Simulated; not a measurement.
# The stack of Ti2CO2 MXene under 2H-CrS2, upper layer turned by 180° under a gate, part 3 of 3

Aim: charge, voltage and capacitance of the stack of Ti2CO2 MXene under 2H-CrS2, upper layer turned by 180° in a field-effect set-up.

Plane-wave DFT, PBE-D3(BJ), built-in PAW.

So far. Step 7 (Gated layer, added electrons -2×10¹³ per cm²): Against the uncharged case this takes -1.90 V.

## 8. Gated layer, added electrons 6×10¹³ per cm²

File input.yaml:

```yaml
crystal:
  lattice:
    - [3.0099223323, 0.0, 0.0]
    - [-1.5049611662, 2.6066692032, 0.0]
    - [0.0, 0.0, 50.7879670538]
  atoms:
    - { symbol: O, position: [0.3333333333, 0.6666666667, 0.399700976] }
    - { symbol: Ti, position: [0.6666666667, 0.3333333333, 0.4177045785] }
    - { symbol: C, position: [0.0, 0.0, 0.4433210192] }
    - { symbol: Ti, position: [0.3333333333, 0.6666666667, 0.468901746] }
    - { symbol: O, position: [0.6666666667, 0.3333333333, 0.4868873235] }
    - { symbol: S, position: [0.0, 0.0, 0.5423968496] }
    - { symbol: Cr, position: [0.3333333333, 0.6666666667, 0.5713033769] }
    - { symbol: S, position: [0.0, 0.0, 0.600299024] }
  periodic: [true, true, false]
  symmetry: { detect: true }
total_charge: -0.047075
kpoints:
  mp_grid: { grid: [42, 42, 1] }
  band_path:
    path: [[0, 0, 0], [0.5, 0, 0], [0.33333333, 0.33333333, 0], [0, 0, 0]]
    npoints: 16
hamiltonian:
  xc: pbe
  dispersion: d3bj
scf:
  occupations: { method: fermi_dirac, width: 0.05 }
  convergence: { dr2_threshold: 1.0e-10 }
output:
  forces: true
  eigenvalues: true
  dos: { projected: true, e_range: [-3, 3], de: 0.01 }
  write_potential: true
  write_density: true
  volumetric_format: npy
  elf: true
external_charges:
  - { charge: 0, barrier: 10, axis: 3, height: 34.988, sigma: 0.25 }
  - { charge: 0.047075, axis: 3, height: 36.488, sigma: 0.5 }
```

On the command line:

```sh
$ dft run input.yaml --threads 8 --pin off --max-ram 12288MiB --backend cpu --events-out ev --progress --plain --runs-dir out
```

Numbers of over 12 decimals in the logs are rounded to 6 here.

The program printed:

```text
[...]
Crystal: 8 atoms, lattice volume = 398.476 Å³
Basis set: ecut = 420 eV, 7513 PW (Γ), exchange–correlation on 48×48×720 points (8 copies of the dense FFT grid, shifted against one another)
Bands: 42, of which v1, the nominal top of the filled ones, is band 33 counted from 1 (32 counted from 0)
Symmetry: 6 space group operations
[...]
k-points: 169 of 1764 (time reversal used)
[...]
--- Band table (eV; the first three rows and the last of 169) ---
  k-point 0: bands = [... 29 lower, -4.0453, -3.5183, -2.8517, -2.8517, -2.1692, -2.1692, -1.3350, -1.3350, ... 5 higher]
  k-point 1: bands = [... 29 lower, -4.0350, -3.5196, -2.9458, -2.9141, -2.1171, -2.1061, -1.3935, -1.3337, ... 5 higher]
  k-point 2: bands = [... 29 lower, -4.0073, -3.5250, -3.1662, -3.0571, -2.0282, -1.9626, -1.4438, -1.3278, ... 5 higher]
  k-point 168: bands = [... 29 lower, -5.7730, -5.6911, -5.3797, -3.5474, -2.5438, -1.6393, -1.5147, -1.2873, ... 5 higher]
[key lines of the parts left out:]
SCF converged after 21 iterations
Free energy (F): -11576.688121 eV
Fermi energy:    -2.572134 eV
```

The job ended after 2.5 min (8 threads of Intel Xeon Platinum 8259CL at 2.50GHz (Skylake/Cascade Lake), shared host; peak memory 2.5 GiB).

Against the uncharged case this takes +6.13 V.

## 9. Gated layer, added electrons -6×10¹³ per cm²

Edit input.yaml of step 8 so:

```diff
@@ -16,3 +16,3 @@
   symmetry: { detect: true }
-total_charge: -0.047075
+total_charge: 0.047075
 kpoints:
@@ -38,2 +38,2 @@
   - { charge: 0, barrier: 10, axis: 3, height: 34.988, sigma: 0.25 }
-  - { charge: 0.047075, axis: 3, height: 36.488, sigma: 0.5 }
+  - { charge: -0.047075, axis: 3, height: 36.488, sigma: 0.5 }
```

The program printed:

```text
[...]
Crystal: 8 atoms, lattice volume = 398.476 Å³
Basis set: ecut = 420 eV, 7513 PW (Γ), exchange–correlation on 48×48×720 points (8 copies of the dense FFT grid, shifted against one another)
Bands: 41, of which v1, the nominal top of the filled ones, is band 33 counted from 1 (32 counted from 0)
Symmetry: 6 space group operations
[...]
k-points: 169 of 1764 (time reversal used)
[...]
--- Band table (eV; the first three rows and the last of 169) ---
  k-point 0: bands = [... 29 lower, -9.5737, -8.5989, -8.5989, -8.5375, -7.9204, -7.9204, -7.0868, -7.0868, ... 4 higher]
  k-point 1: bands = [... 29 lower, -9.5301, -8.6936, -8.6617, -8.5404, -7.8678, -7.8569, -7.1423, -7.0856, ... 4 higher]
  k-point 2: bands = [... 29 lower, -9.4651, -8.9152, -8.8054, -8.5499, -7.7777, -7.7127, -7.1930, -7.0798, ... 4 higher]
  k-point 168: bands = [... 29 lower, -11.4834, -11.4490, -10.2623, -8.4976, -7.5050, -7.3896, -6.9744, -6.9560, ... 4 higher]
[key lines of the parts left out:]
SCF converged after 26 iterations
Free energy (F): -11576.173590 eV
Fermi energy:    -8.499850 eV
```

It took 3.8 min on 8 threads; peak memory 2.5 GiB; 29 min of CPU time.

Against the uncharged case this takes -5.58 V.

## 10. The series together

This step: plane-wave DFT, PBE-D3(BJ), built-in PAW; charging by gates.

The potential behind each gate is read from every run and counted from the uncharged case.

Voltage on the gate against the layer's Fermi level, from the uncharged case. Gate voltage against added electrons:

```csv
added electrons (10¹³ per cm²),gate voltage (V)
-6.00,-5.58
-2.00,-1.90
-0.50,-0.489
0.00,0
0.50,0.524
2.00,2.21
6.00,6.13
```

Charge step over voltage step between neighbouring densities. Table of total capacitance by added electrons:

```csv
added electrons (10¹³ per cm²),total capacitance (µF/cm²)
-4.00,1.74
-1.25,1.71
-0.25,1.64
0.25,1.53
1.25,1.43
4.00,1.63
```

Work function of the face away from the gate. The work function of the far face by added electrons:

```csv
added electrons (1e13 /cm²),work function of the far face (eV)
-6.00,5.76
-2.00,5.75
-0.50,5.72
0.00,5.70
0.50,5.68
2.00,5.63
6.00,5.61
```

By hand: 10¹³ electrons per cm² are 0.001 e/Å², which by Gauss's law end a field of 0.181 V/Å. At 6×10¹³ holes per cm² the field towards a gate is 1.086 V/Å, which over the 6 Å from the outer atoms would drop 6.51 V; the run needs 5.58 V.

## 11. A changed input: basis.ecutwfc = "500 eV"

This step: plane-wave DFT, PBE-D3(BJ), built-in PAW.

A run with a changed input: it repeats the earlier run at 0.5 × 10¹³ added electrons per cm² with basis.ecutwfc to 500 eV.

Edit input.yaml of step 9 so:

```diff
@@ -16,3 +16,3 @@
   symmetry: { detect: true }
-total_charge: 0.047075
+total_charge: -0.003923
 kpoints:
@@ -31,3 +31,2 @@
   eigenvalues: true
-  dos: { projected: true, e_range: [-3, 3], de: 0.01 }
   write_potential: true
@@ -35,5 +34,6 @@
   volumetric_format: npy
-  elf: true
 external_charges:
   - { charge: 0, barrier: 10, axis: 3, height: 34.988, sigma: 0.25 }
-  - { charge: -0.047075, axis: 3, height: 36.488, sigma: 0.5 }
+  - { charge: 0.003923, axis: 3, height: 36.488, sigma: 0.5 }
+basis:
+  ecutwfc: "500 eV"
```

The program printed:

```text
[...]
Crystal: 8 atoms, lattice volume = 398.476 Å³
Basis set: ecut = 500 eV, 10301 PW (Γ), exchange–correlation on 48×48×750 points (8 copies of the dense FFT grid, shifted against one another)
Bands: 42, of which v1, the nominal top of the filled ones, is band 33 counted from 1 (32 counted from 0)
Symmetry: 6 space group operations
[...]
k-points: 169 of 1764 (time reversal used)
[...]
SCF iter   1: F=—  HF=-11590.139135 eV  |F-HF|=—  |Δ(HF+E_count)|=         —  Δρ=1.27e-1  dr2=3.29e2  ethr=3.10e-3  ⟨swp⟩=12.3  Hψ=49992  notcnv=0
[...]
SCF iter  26: F=-11576.603856 eV  HF=-11576.603856 eV  |F-HF|=6.42e-10  |Δ(HF+E_count)|=  8.80e-10  Δρ=7.50e-8  dr2=2.31e-11  ethr=1.00e-12  ⟨swp⟩=41.3  Hψ=106080  notcnv=0
SCF 1 converged in 26 iterations: F = -11576.603856 eV  dr2 = 2.31e-11
[...]
SCF converged after 26 iterations
Free energy (F): -11576.603856 eV
[...]
Internal energy: -11576.602525 eV  (E = F + TS)
E sigma→0 (E₀):  -11576.603190 eV
Entropy (-TS):   -0.001331 eV (-0.166 meV/atom)
Fermi energy:    -5.407098 eV
[...]
--- Forces (eV/Å), atoms and charges each counted from 1 ---
  atom   1  O      0.00000000    -0.00000000    -0.00097849
  atom   2  Ti     0.00000000    -0.00000000     0.00172031
  atom   3  C      0.00000000     0.00000000     0.00555775
  atom   4  Ti    -0.00000000     0.00000000    -0.01910808
  atom   5  O     -0.00000000     0.00000000     0.01288214
  atom   6  S     -0.00000000    -0.00000000    -0.00041999
  atom   7  Cr    -0.00000000     0.00000000     0.00819285
  atom   8  S     -0.00000000    -0.00000000    -0.00791986
  external charge   1     0.00000000     0.00000000     0.00025094
  external charge   2     0.00000000     0.00000000    -0.00017746
  max |Σ_I F_I| component, the external charges' with the atoms': 9.89e-8 eV/Å
--- Band table (eV; the first three rows and the last of 169) ---
  k-point 0: bands = [... 29 lower, -6.6269, -5.6957, -5.5947, -5.5947, -4.9161, -4.9161, -4.0827, -4.0827, ... 5 higher]
  k-point 1: bands = [... 29 lower, -6.6057, -5.7015, -5.6862, -5.6574, -4.8635, -4.8526, -4.1386, -4.0814, ... 5 higher]
  k-point 2: bands = [... 29 lower, -6.5593, -5.9115, -5.8011, -5.7065, -4.7736, -4.7084, -4.1892, -4.0757, ... 5 higher]
  k-point 168: bands = [... 29 lower, -8.4852, -8.4434, -7.4513, -5.6336, -4.6389, -4.3853, -3.9747, -3.9488, ... 5 higher]
```

Run time: 4.7 min. Hardware: 8 threads; peak memory 3.1 GiB; 36 min of CPU time.

This step gave:

* energy at zero smearing: -11576.6032 eV
* potential beyond the upper barrier and gate, less the barrier, from the Fermi level: 5.135 eV

Electronic bands along the path, in eV, zero at the Fermi level:

```csv
point,band 30,band 31,band 32,band 33,band 34,band 35,band 36,band 37
Γ,-1.22,-0.29,-0.19,-0.19,0.49,0.49,1.32,1.32
halfway,-1.68,-1.60,-1.50,-0.83,0.42,1.32,1.38,1.64
M,-1.86,-1.70,-1.10,-1.00,0.13,1.02,1.36,1.42
halfway,-2.67,-2.38,-1.93,-0.48,0.71,1.01,1.44,1.61
K,-3.08,-3.04,-2.04,-0.23,0.77,1.02,1.43,1.46
halfway,-2.13,-1.76,-1.29,-0.81,0.62,1.22,1.47,1.50
Γ,-1.22,-0.29,-0.19,-0.19,0.49,0.49,1.32,1.32
```

```csv
quantity,this run,earlier run,difference
"potential beyond the upper barrier and gate, less the barrier, from the Fermi level (eV)",5.135,5.135,-1.7e-4
```

Nothing in the table moves by 0.01 in its unit. The run took 26 SCF cycles against 25.

The path shows an indirect gap of 0.32 eV (valence top at Γ, conduction bottom at M). The least direct gap is 0.68 eV.

## 12. The same run with other settings

Another changed input: it repeats the earlier run at 0.5 × 10¹³ added electrons per cm² with kpoints.mp_grid.shift to [0.5, 0.5, 0.0] and kpoints.mp_grid.grid from [42, 42, 1] to [14, 14, 1].

Edit input.yaml of step 11 so:

```diff
@@ -18,3 +18,3 @@
 kpoints:
-  mp_grid: { grid: [42, 42, 1] }
+  mp_grid: { grid: [14, 14, 1], shift: [0.5, 0.5, 0.0] }
   band_path:
@@ -37,3 +37 @@
   - { charge: 0.003923, axis: 3, height: 36.488, sigma: 0.5 }
-basis:
-  ecutwfc: "500 eV"
```

The program printed:

```text
Warning: crystal.symmetry: narrowed to the stabiliser of the k-point mesh — unitary ops 6 → 2; excluded 4 operations that carry a point of the 14×14×1 mesh (shift [0.5, 0.5, 0]) off the mesh (the run samples exactly the mesh kpoints.mp_grid names, as under crystal.symmetry.detect: false, and its converged state has the mesh's symmetry, not the crystal's; ε∞, the Born charges and the force constants of a linear response (`dielectric:` by the response, `phonons.method: dfpt`) are averaged over those of the crystal's operations that the state keeps within a tolerance, where `mesh_tensors`, `unaveraged_element` or `gamma_mean_max_change_ev_ang2` stands beside them; [rest of the remark cut]
[...]
Crystal: 8 atoms, lattice volume = 398.476 Å³
Basis set: ecut = 420 eV, 7513 PW (Γ), exchange–correlation on 48×48×720 points (8 copies of the dense FFT grid, shifted against one another)
Bands: 42, of which v1, the nominal top of the filled ones, is band 33 counted from 1 (32 counted from 0)
Symmetry: 2 space group operations
k-points: 56 of 196 (time reversal used)
[...]
SCF iter   1: F=—  HF=-11590.116406 eV  |F-HF|=—  |Δ(HF+E_count)|=         —  Δρ=1.27e-1  dr2=3.29e2  ethr=3.10e-3  ⟨swp⟩=12.2  Hψ=16374  notcnv=0
[...]
SCF iter  24: F=-11576.586417 eV  HF=-11576.586417 eV  |F-HF|=3.70e-9  |Δ(HF+E_count)|=   3.51e-8  Δρ=1.80e-7  dr2=9.24e-11  ethr=1.00e-12  ⟨swp⟩=37.0  Hψ=37348  notcnv=0
SCF 1 converged in 24 iterations: F = -11576.586417 eV  dr2 = 9.24e-11
[...]
SCF converged after 24 iterations
Free energy (F): -11576.586417 eV
[...]
Internal energy: -11576.585112 eV  (E = F + TS)
E sigma→0 (E₀):  -11576.585764 eV
Entropy (-TS):   -0.001305 eV (-0.163 meV/atom)
Fermi energy:    -5.405929 eV
[...]
--- Forces (eV/Å), atoms and charges each counted from 1 ---
  atom   1  O      0.00068296    -0.00039431     0.00063119
  atom   2  Ti    -0.00070550     0.00040732    -0.00100913
  atom   3  C      0.00000701    -0.00000405     0.00549011
  atom   4  Ti     0.00070340    -0.00040611    -0.01627490
  atom   5  O     -0.00068468     0.00039530     0.01149311
  atom   6  S      0.00000479    -0.00000277    -0.00180574
  atom   7  Cr    -0.00000684     0.00000395     0.00819952
  atom   8  S     -0.00000115     0.00000066    -0.00679594
  external charge   1     0.00000000     0.00000000     0.00025134
  external charge   2     0.00000000     0.00000000    -0.00017737
  max |Σ_I F_I| component, the external charges' with the atoms': 2.20e-6 eV/Å
--- Band table (eV; the first three rows and the last of 56) ---
  k-point 0: bands = [... 29 lower, -6.5290, -6.0637, -5.9180, -5.7150, -4.7034, -4.6437, -4.1944, -4.0670, ... 5 higher]
  k-point 1: bands = [... 29 lower, -6.7315, -6.4709, -6.4056, -5.8084, -4.7739, -4.2924, -4.0094, -3.8744, ... 5 higher]
  k-point 2: bands = [... 29 lower, -6.8699, -6.8235, -6.6246, -6.0203, -4.9006, -4.1750, -3.8361, -3.8147, ... 5 higher]
  k-point 55: bands = [... 29 lower, -7.2628, -7.1179, -6.5264, -6.4254, -5.2691, -4.3698, -4.0501, -3.9744, ... 5 higher]
```

It took 83 s on 8 threads; peak memory 1.5 GiB; 11 min of CPU time.

```csv
quantity,this run,earlier run,difference
"potential beyond the upper barrier and gate, less the barrier, from the Fermi level (eV)",5.133,5.135,-0.0014
```

Nothing in the table moves by 0.01 in its unit. The run took 24 SCF cycles against 25.

The change did no harm here.

## 13. Summary of results

```json
{
  "gap with uncharged gates": "0.310 eV",
  "gate voltage at 6×10¹³ holes per cm²": "-5.58 V",
  "gate voltage at 6×10¹³ electrons per cm²": "+6.13 V",
  "total capacitance near 4×10¹³ holes per cm²": "1.74 µF/cm²"
}
```

In words: Putting 6×10¹³ holes per cm² on the layer takes -5.58 V on the gate; how far the Fermi level moves against the bands is taken for single layers without spin and with an even electron count alone. Between the first holes and the first electrons the voltage runs over 1.01 V: the drop across the plates for that charge, plus the way of the Fermi level through the region of the 0.31 eV gap. The zero of the voltage lies where the smearing puts the uncharged Fermi level. Plates 6 Å apart would give 1.48 µF/cm² in vacuum; the computed total runs from 1.4 to 1.74 µF/cm². A value over that of the plates means that the screening charge has its centre outside the outer atoms; a low density of states works the other way. Few carriers sample few k-points, so the slopes at the lowest densities depend on the mesh and on the temperature. The gates are charged sheets behind model barriers, not atoms. The first relaxation ran with spin and lost its moment, and the later runs have none; other magnetic states were not tried. The MXene's terminations sit over the metal atoms of its far layer; the site over carbon or nitrogen, which some compounds prefer, was not run.

[Logs are printed without paths, hosts, clocks, repeated set-up lines and the standing remarks that a program may print on its own settings, such as how far it seeks lower states.]

[Hosts, paths, dates, database ids (printed as entryN), source tags and the programs' standing remarks are cut or masked in the printed files.]

[Maps of the electrostatic potential energy from the program leave out the sawtooth potential of an applied field or a dipole correction, so their vacuum need not be flat; planar profiles and work functions include it.]
